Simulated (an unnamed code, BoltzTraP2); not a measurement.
# Carriers in KLiBr2 (invented, alpha-NaFeO2 type)

Wanted: the gap, valleys, effective masses and constant-relaxation-time transport of KLiBr2 (invented, alpha-NaFeO2 type).

Program: the unnamed code. Level of theory: DFT PBEsol, scalar-relativistic, plane waves, PAW. Results are calculated unless marked as measured.

### Step 1. The structure

Symmetry: R-3m, No. 166, trigonal system. Conventional cell: a = 4.285 Å, b = 4.285 Å, c = 20.992 Å, α = 90.00°, β = 90.00°, γ = 120.00°. Nearest to Li lie 6 Br at 3.03 Å. Nearest to K lie 6 Br at 3.03 Å. Nearest to Br lie 3 Li at 3.03 Å and 3 K at 3.03 Å. Farther neighbours and most contacts between anions are not listed.

### Step 2. A first look on a coarse mesh

A cheap first run: it tells metal from semiconductor and sets the mesh and the occupations of what follows.

input.yaml reads:

```yaml
crystal:
  lattice:
    - [2.142534, 1.236992, 6.997485]
    - [-2.142534, 1.236992, 6.997485]
    - [0.0, -2.473985, 6.997485]
  atoms:
    - { symbol: Li, position: [1.0, 0.0, 0.0] }
    - { symbol: K, position: [0.5, 0.5, 0.5] }
    - { symbol: Br, position: [0.25, 0.25, 0.25] }
    - { symbol: Br, position: [0.75, 0.75, 0.75] }
kpoints:
  mp_grid: { grid: [6, 6, 6] }
hamiltonian:
  xc: pbesol
scf:
  occupations: { method: gaussian, width: 0.1 }
output:
  forces: true
  stress: true
  eigenvalues: true
```

Started as:

```sh
> dft run input.yaml --threads 2 --pin off --max-ram 5120MiB --backend cpu --events-out ev --progress --plain --runs-dir out
```

Numbers of over 12 decimals in the logs are rounded to 6 here.

Output:

```text
basis.fft_grid_basis auto: the FFT boxes are laid along the combinations [[1, 0, -1], [0, 1, -1], [0, 0, 1]] of the cell's own vectors, 4.285, 4.285 and 7.422 Å long. The dense box has 30×30×50 points. Along the cell's own vectors, as sized, it would have 50×50×50, 2.78 times as many. Of the 12 symmetry operations that the crystal satisfies within crystal.symmetry.tolerance (time reversal apart; of a slab, those that [...]
Engine: dft, x86_64-unknown-linux-gnu
Pseudopotentials: kind: paw
Pseudopotential: Li, paw, valence charge 3, recommended cutoff 420 eV (normal), Li.paw
Pseudopotential: K, paw, valence charge 9, recommended cutoff 420 eV (normal), K.paw
Pseudopotential: Br, paw, valence charge 7, recommended cutoff 420 eV (normal), Br.paw
Functional definition: PBEsol
  exchange = pbesol_x
  correlation = pbesol_c
Crystal: 4 atoms, lattice volume = 111.273 Å³
Basis set: ecut = 420 eV, 2135 PW (Γ), FFT grids on a1−a3, a2−a3, a3, exchange–correlation on 60×60×100 points (8 copies of the dense FFT grid, shifted against one another)
Bands: 17, of which v1, the nominal top of the filled ones, is band 13 counted from 1 (12 counted from 0)
Symmetry: 12 space group operations
Space group: R-3m (ITA 166), of the structure as read, at distance tolerance 4.8e-5 Å
k-points: 32 of 216
Non-local potential: Li, projectors of the file, l = 0: 3, l = 1: 2, l = 2: 1
Non-local potential: K, projectors of the file, l = 0: 3, l = 1: 2, l = 2: 2
Non-local potential: Br, projectors of the file, l = 0: 2, l = 1: 2, l = 2: 2
PAW form: soft (Blöchl's): semilocal exchange-correlation on the pseudo side does not see the compensation charge
PAW frozen core: K, regenerated for the run's functional, and the local potential with it (the file was generated under x = pbe(κ = 0.804, μ = 0.219515), c = pbe(β = 0.066725))
PAW frozen core: Br, regenerated for the run's functional, and the local potential with it (the file was generated under x = pbe(κ = 0.804, μ = 0.219515), c = pbe(β = 0.066725))
PAW one-centre angular grid: Li, 110 points (default); XC on 64 Gauss nodes
PAW one-centre angular grid: K, 110 points (default); XC on 64 Gauss nodes
PAW one-centre angular grid: Br, 110 points (default); XC on 64 Gauss nodes
Initial density: superposition of atomic densities (neutral atoms: chi_scale 0, normalization atom), corrected by the library's trained network
Initial wavefunctions: pseudopotential atomic-orbital guess
Functional: x = pbesol(κ = 0.804, μ = 0.123457), c = pbesol(β = 0.046)
SCF iter   1: F=—  HF=-7198.058756 eV  |F-HF|=—  |Δ(HF+E_count)|=         —  Δρ=2.26e-3  dr2=6.34e-3  ethr=1.77e-3  ⟨swp⟩=7.2  Hψ=3213  notcnv=0
preconditioner: auto → Resta (q_TF=auto, 2.141 Å⁻¹)  ε∞=2.7  [insulator: Δε(μ)=4.318 eV  Ē_g=12.626 eV  σ=0.100 eV  W_gap=1.00  n_scr=22 (ndim 8)  ℏωp=16.5 eV  f_vac=0.002  D(μ)=0.00/eV (n_scr^D=0)  ε∞_Penn≈2.7]
SCF iter   2: F=—  HF=-7198.055949 eV  |F-HF|=—  |Δ(HF+E_count)|=   2.81e-3  Δρ=1.10e-3  dr2=1.57e-3  ethr=2.44e-5  ⟨swp⟩=2.7  Hψ=1292  notcnv=0
SCF iter   3: F=—  HF=-7198.055711 eV  |F-HF|=—  |Δ(HF+E_count)|=   2.38e-4  Δρ=2.32e-4  dr2=4.89e-5  ethr=6.04e-6  ⟨swp⟩=2.0  Hψ=960  notcnv=0
SCF iter   4: F=—  HF=-7198.055741 eV  |F-HF|=—  |Δ(HF+E_count)|=   3.04e-5  Δρ=6.64e-5  dr2=7.13e-6  ethr=1.88e-7  ⟨swp⟩=2.1  Hψ=771  notcnv=0
SCF iter   5: F=—  HF=-7198.055749 eV  |F-HF|=—  |Δ(HF+E_count)|=   7.47e-6  Δρ=1.46e-5  dr2=3.23e-7  ethr=2.74e-8  ⟨swp⟩=2.0  Hψ=736  notcnv=0
SCF iter   6: F=-7198.055749 eV  HF=-7198.055749 eV  |F-HF|=2.07e-9  |Δ(HF+E_count)|=   4.51e-7  Δρ=2.81e-6  dr2=1.16e-8  ethr=3.85e-10  ⟨swp⟩=6.9  Hψ=3032  notcnv=0
SCF 1 converged in 6 iterations: F = -7198.055749 eV  dr2 = 1.16e-8
  greatest PAW one-centre occupation: 0.999 electrons in one spin orbital (limit 2), on the Li atom at site 0 (counted from 0), in its partial waves of l = 0
SCF converged after 6 iterations
Free energy (F): -7198.055749 eV
Harris-Foulkes:  -7198.055749 eV  (|F-HF|=2.07e-9)
Internal energy: -7198.055749 eV  (E = F + TS)
E sigma→0 (E₀):  -7198.055749 eV
Fermi energy:    3.600492 eV
--- Per-component energies (eV) ---
  E_band       = -230.210761
  E_kinetic    = 544.369129
  E_local      = -1210.716092  (includes V_loc(G=0)·N_el)
  E_nonlocal   = 121.664729
  E_hartree    = 383.073376
  E_xc         = -668.726945
  E_vxc        = -387.150097  (∫ρ·V_xc dr)
  E_paw        = -5187.101505  (= ΣΔE_a)
  E_vpaw       = -64.524707  (= ΣTr[D̂ρ^β])
  E_aug_tail   = 0.000004  (compensation charges beyond the density's cutoff)
  E_ewald      = -1180.910872
  E_core_change = 0.292426  (= ΣΔE_core)
  E_smearing   = -0.000000  (= −TS)
  E_closure    = 0.000000  (closes the sum)
  Σ components = -7198.055749   (vs F -7198.055749, Δ=0.00e0)
--- Forces (eV/Å), atoms counted from 1 ---
  atom   1  Li     0.00000000     0.00000000     0.00000000
  atom   2  K      0.00000000     0.00000000    -0.00000000
  atom   3  Br     0.00000000    -0.00000002     0.99048887
  atom   4  Br    -0.00000000     0.00000002    -0.99048887
  max |Σ_I F_I| component: 1.11e-16 eV/Å
--- Stress (GPa, compression-positive) ---
        0.788764       0.000000      -0.000000
        0.000000       0.788764       0.000000
       -0.000000       0.000000       0.588123
  P = ⅓ Tr σ = 0.7219 GPa (7.219 kbar)
--- Band table (eV; the first three rows and the last of 32) ---
  k-point 0: bands = [... 9 lower, 1.0296, 1.4242, 1.4330, 1.4330, 5.7664, 7.3567, 9.5378, 9.6308]
  k-point 1: bands = [... 9 lower, 0.9336, 0.9742, 1.3472, 1.3486, 6.4759, 7.8093, 9.0834, 9.5551]
  k-point 2: bands = [... 9 lower, 0.3822, 0.8431, 1.0693, 1.2148, 7.4843, 8.0913, 9.1831, 9.3778]
  k-point 31: bands = [... 9 lower, 1.1016, 1.1016, 1.3527, 1.3527, 6.8864, 7.0740, 9.2449, 9.3355]
```

Run time: 1.3 s. Hardware: 2 threads of AMD EPYC 9R45, shared host; peak memory 0.43 GiB.

Reading the cycles: dr2 is the Hartree energy of the density residual (eV), the measure of convergence; HF is the Harris–Foulkes estimate of the energy, which meets the free energy F at convergence.

Numbers from this step:

| Item | Value |
| --- | --- |
| free energy | -7198.0557 eV |
| pressure | 0.7219 GPa |
| energy per atom | -1799.5139 eV |
| volume per atom | 27.82 Å³ |
| VBM k | 0, 0, 0 |
| CBM k | 0, 0, 0 |
| gap on the ground-state mesh | 4.333 eV |
| direct gap on the ground-state mesh | 4.333 eV |

Force by atom:

| atom | x (eV/Å) | y (eV/Å) | z (eV/Å) | size |
| --- | --- | --- | --- | --- |
| Li1 | 0.000 | 0.000 | 0.000 | 0.000 |
| K2 | 0.000 | 0.000 | 0.000 | 0.000 |
| Br3 | 0.000 | 0.000 | 0.990 | 0.990 |
| Br4 | 0.000 | 0.000 | -0.990 | 0.990 |

The cell starts near rest (0.7 GPa), and the mesh shows a gap of 4.33 eV.

### Step 3. Rough relaxation

The start is far from rest, so a rough relaxation on the coarse mesh comes first.

input.yaml: that of step 2 with these lines changed.

```diff
@@ -20 +20,6 @@
   eigenvalues: true
+relax:
+  adjacent_minimum: "off"
+  f_tol: 0.05
+  max_steps: 80
+  cell: { stress_tol: 0.5 }
```

Output:

```text
[...]
Crystal: 4 atoms, lattice volume = 111.273 Å³
Basis set: ecut = 420 eV, 2135 PW (Γ), FFT grids on a1−a3, a2−a3, a3, exchange–correlation on 60×60×100 points (8 copies of the dense FFT grid, shifted against one another)
Bands: 17, of which v1, the nominal top of the filled ones, is band 13 counted from 1 (12 counted from 0)
Symmetry: 12 space group operations
[...]
k-points: 32 of 216
[...]
SCF iter   1: F=—  HF=-7198.058756 eV  |F-HF|=—  |Δ(HF+E_count)|=         —  Δρ=2.26e-3  dr2=6.34e-3  ethr=1.77e-3  ⟨swp⟩=7.2  Hψ=3213  notcnv=0
[...]
SCF iter   6: F=-7198.055749 eV  HF=-7198.055749 eV  |F-HF|=2.06e-9  |Δ(HF+E_count)|=   4.51e-7  Δρ=2.82e-6  dr2=1.17e-8  ethr=3.85e-10  ⟨swp⟩=6.9  Hψ=3004  notcnv=0
SCF 1 converged in 6 iterations: F = -7198.055749 eV  dr2 = 1.17e-8
[...]
relax step   1: F+E_penalty+E_count = -7198.05574928 eV  Δ(F+E_penalty+E_count) = +0.000e0 eV  max|allowed force component| = 9.905e-1 eV/Å  Δτ_max = 0.0000 Å  P = +0.722 GPa  Ω = 111.273 Å³  (6 SCF iters, dr2 threshold 1.00e-7 eV, accepted)
Crystal: 4 atoms, lattice volume = 111.127 Å³
[...]
iter 1 solved again at ethr=5.21e-5 eV; its pass at ethr=3.10e-3 eV (dr2=1.35e-2 eV) is discarded
[...]
SCF iter   5: F=-7198.322378 eV  HF=-7198.322378 eV  |F-HF|=3.83e-8  |Δ(HF+E_count)|=   2.92e-6  Δρ=8.07e-6  dr2=9.59e-8  ethr=1.54e-9  ⟨swp⟩=8.4  Hψ=3275  notcnv=0
SCF 2 converged in 5 iterations: F = -7198.322378 eV  dr2 = 9.59e-8
relax step   2: F+E_penalty+E_count = -7198.32237794 eV  Δ(F+E_penalty+E_count) = -2.666e-1 eV  max|allowed force component| = 3.784e-1 eV/Å  Δτ_max = 0.1950 Å  P = -0.335 GPa  Ω = 111.127 Å³  energy of the carried Pulay correction = +8.496e-6 eV  (5 SCF iters, dr2 threshold 4.00e-7 eV, accepted)
Crystal: 4 atoms, lattice volume = 107.855 Å³
Basis set: ecut = 420 eV, 2099 PW (Γ), FFT grids on a1−a3, a2−a3, a3, exchange–correlation on 60×60×100 points (8 copies of the dense FFT grid, shifted against one another)
[...]
SCF iter   5: F=-7198.378224 eV  HF=-7198.378224 eV  |F-HF|=1.12e-7  |Δ(HF+E_count)|=   3.83e-6  Δρ=1.34e-5  dr2=1.73e-7  ethr=1.54e-9  ⟨swp⟩=8.4  Hψ=3349  notcnv=0
SCF 3 converged in 5 iterations: F = -7198.378224 eV  dr2 = 1.73e-7
relax step   3: F+E_penalty+E_count = -7198.37822374 eV  Δ(F+E_penalty+E_count) = -5.585e-2 eV  max|allowed force component| = 1.052e-1 eV/Å  Δτ_max = 0.1456 Å  P = -0.136 GPa  Ω = 107.855 Å³  energy of the carried Pulay correction = +2.026e-4 eV  (5 SCF iters, dr2 threshold 4.00e-7 eV, accepted)
[...]
relax step   4: F+E_penalty+E_count = -7198.38219760 eV  Δ(F+E_penalty+E_count) = -3.974e-3 eV  max|allowed force component| = 1.219e-2 eV/Å  Δτ_max = 0.0242 Å  P = -0.138 GPa  Ω = 107.907 Å³  energy of the carried Pulay correction = +1.995e-4 eV  (4 SCF iters, dr2 threshold 4.00e-7 eV, accepted)
[...]
SCF iter   1: F=—  HF=-7198.381979 eV  |F-HF|=—  |Δ(HF+E_count)|=         —  Δρ=2.27e-5  dr2=1.21e-7  ethr=1.43e-6  ⟨swp⟩=3.0  Hψ=4643  notcnv=0
eigensolver tolerance schedule: the retry pair's looser diagonalisation over-reported the residual by 3057.99 of it (diagonalisation noise at an unbounded share of the residual, at the tolerance the schedule requests for it); recorded, not acted on — ethr = c·dr2/N_el stays at c = 1.0e-1
[...]
SCF iter   2: F=—  HF=-7198.381984 eV  |F-HF|=—  |Δ(HF+E_count)|=   4.08e-6  Δρ=1.23e-5  dr2=4.25e-8  ethr=4.67e-10  ⟨swp⟩=3.1  Hψ=1322  notcnv=0
[...]
SCF iter   4: F=-7198.381984 eV  HF=-7198.381984 eV  |F-HF|=1.58e-10  |Δ(HF+E_count)|=  7.85e-10  Δρ=1.13e-6  dr2=7.62e-10  ethr=1.54e-11  ⟨swp⟩=6.1  Hψ=2475  notcnv=0
SCF 5 converged in 4 iterations: F = -7198.381984 eV  dr2 = 7.62e-10
relax step   5: F+E_penalty+E_count = -7198.38198374 eV  Δ(F+E_penalty+E_count) = +2.139e-4 eV  max|allowed force component| = 1.220e-2 eV/Å  Δτ_max = 0.0000 Å  P = -0.137 GPa  Ω = 107.907 Å³  stress off target by 2.37e-1 GPa  SCF on the basis re-selected at this cell (its energy is not comparable with the rows above)  (4 SCF iters)
basis re-selected at this cell: Δ(F+E_penalty+E_count) = +2.139e-4 eV, ΔP = +0.001 GPa vs the last step (what re-selecting the basis moved, of the pressure what is left beyond the Pulay correction that the steps carried, after the strain that the cell walked since its last selection, with what the two solves' SCF thresholds leave and, on support functions, any second-order correction that the steps lacked; it is no m [...]
SCF converged after 4 iterations
Free energy (F): -7198.381984 eV
[...]
Internal energy: -7198.381984 eV  (E = F + TS)
E sigma→0 (E₀):  -7198.381984 eV
Fermi energy:    3.994073 eV
[...]
--- Forces (eV/Å), atoms counted from 1 ---
  atom   1  Li     0.00000000     0.00000000     0.00000000
  atom   2  K      0.00000000    -0.00000000    -0.00000000
  atom   3  Br     0.00000000     0.00000000    -0.01220024
  atom   4  Br    -0.00000000    -0.00000000     0.01220024
  max |Σ_I F_I| component: 3.35e-30 eV/Å
--- Stress (GPa, compression-positive) ---
       -0.236752      -0.000000      -0.000000
       -0.000000      -0.236752      -0.000000
       -0.000000      -0.000000       0.063243
  P = ⅓ Tr σ = -0.1368 GPa (-1.368 kbar)
--- Band table (eV; the first three rows and the last of 32) ---
  k-point 0: bands = [... 9 lower, 1.4365, 1.7875, 1.7875, 1.8465, 6.1416, 7.6261, 8.9241, 9.9224]
  k-point 1: bands = [... 9 lower, 1.2804, 1.2885, 1.7537, 1.7602, 6.8818, 8.1374, 9.1448, 9.7505]
  k-point 2: bands = [... 9 lower, 0.7539, 1.0165, 1.5401, 1.6658, 8.0129, 8.2260, 9.1573, 10.0126]
  k-point 31: bands = [... 9 lower, 1.5616, 1.5616, 1.6529, 1.6529, 7.2702, 7.6827, 8.1168, 9.6233]
--- Relaxed structure (4 steps of the walk, 4 accepted, 1 SCFs on fresh bases) ---
  F+E_penalty+E_count = -7198.38198374 eV   max|allowed force component| = 1.220e-2 eV/Å   (the final SCF, on the basis selected at the relaxed cell)
  cell:  # Å, volume = 107.9070 Å³
    - [2.099694, 1.212259, 7.065564]
    - [-2.099694, 1.212259, 7.065564]
    - [0, -2.424518, 7.065564]
  atoms:
    - { symbol: Li, position: [1.0, 0.0, 0.0] }
    - { symbol: K, position: [0.500000, 0.500000, 0.5] }
    - { symbol: Br, position: [0.265070, 0.265070, 0.265070] }
    - { symbol: Br, position: [0.734930, 0.734930, 0.734930] }
```

Run time: 2.9 s. Hardware: 2 threads; peak memory 0.46 GiB.

Relaxation path:

| step | energy less that of the first step (eV) | largest force component (eV/Å) | pressure (GPa) | volume (Å³) |
| --- | --- | --- | --- | --- |
| 1 | 0.0000 | 0.9905 | 0.72 | 111.27 |
| 2 | -0.2666 | 0.3784 | -0.34 | 111.13 |
| 3 | -0.3225 | 0.1052 | -0.14 | 107.86 |
| 4 | -0.3264 | 0.0122 | -0.14 | 107.91 |
| 5* | -0.3262 | 0.0122 | -0.14 | 107.91 |

Relaxation steps marked * repeat the geometry before them on a plane-wave basis chosen anew for their cell, so energy and pressure can jump there.

The run keeps the 12 symmetry operations that it works with, so distortions that break them were not tested.

| conventional cell, symmetrised | before | after | change |
| --- | --- | --- | --- |
| a (Å) | 4.285 | 4.199 | -2.0 % |
| b (Å) | 4.285 | 4.199 | -2.0 % |
| c (Å) | 20.992 | 21.197 | +1.0 % |
| volume (Å³/atom) | 27.82 | 26.98 | -3.0 % |

The atoms that moved most (Å, as changes of fractional coordinates times the final cell):

| atom | dx | dy | dz | length |
| --- | --- | --- | --- | --- |
| Br4 | 0.000 | 0.000 | -0.319 | 0.319 |
| Br3 | 0.000 | 0.000 | 0.319 | 0.319 |

The relaxed structure:

```xyz
4
Lattice="2.0997 1.2123 7.0656 -2.0997 1.2123 7.0656 0.0000 -2.4245 7.0656" Properties=species:S:1:pos:R:3 pbc="T T T"
Li    2.0997    1.2123    7.0656
K     0.0000    0.0000   10.5983
Br    0.0000    0.0000    5.6186
Br    0.0000    0.0000   15.5781
```

Numbers from this step:

```
free energy                         : -7198.3820 eV
pressure                            : -0.1368 GPa
energy per atom                     : -1799.5955 eV
volume per atom                     : 26.98 Å³
gap on the ground-state mesh        : 4.295 eV
direct gap on the ground-state mesh : 4.295 eV
```

The relaxation ends with a largest force component of 0.012 eV/Å and a pressure of -0.14 GPa.

[end of part 1 of 4]

[Launcher and loader lines and one remark on files are left out of these logs.]

[Logs are printed without paths, hosts, clocks, repeated set-up lines and the standing remarks that a program may print on its own settings, such as how far it seeks lower states.]

[Hosts, paths, dates, database ids (printed as entryN), source tags and the programs' standing remarks are cut or masked in the printed files.]
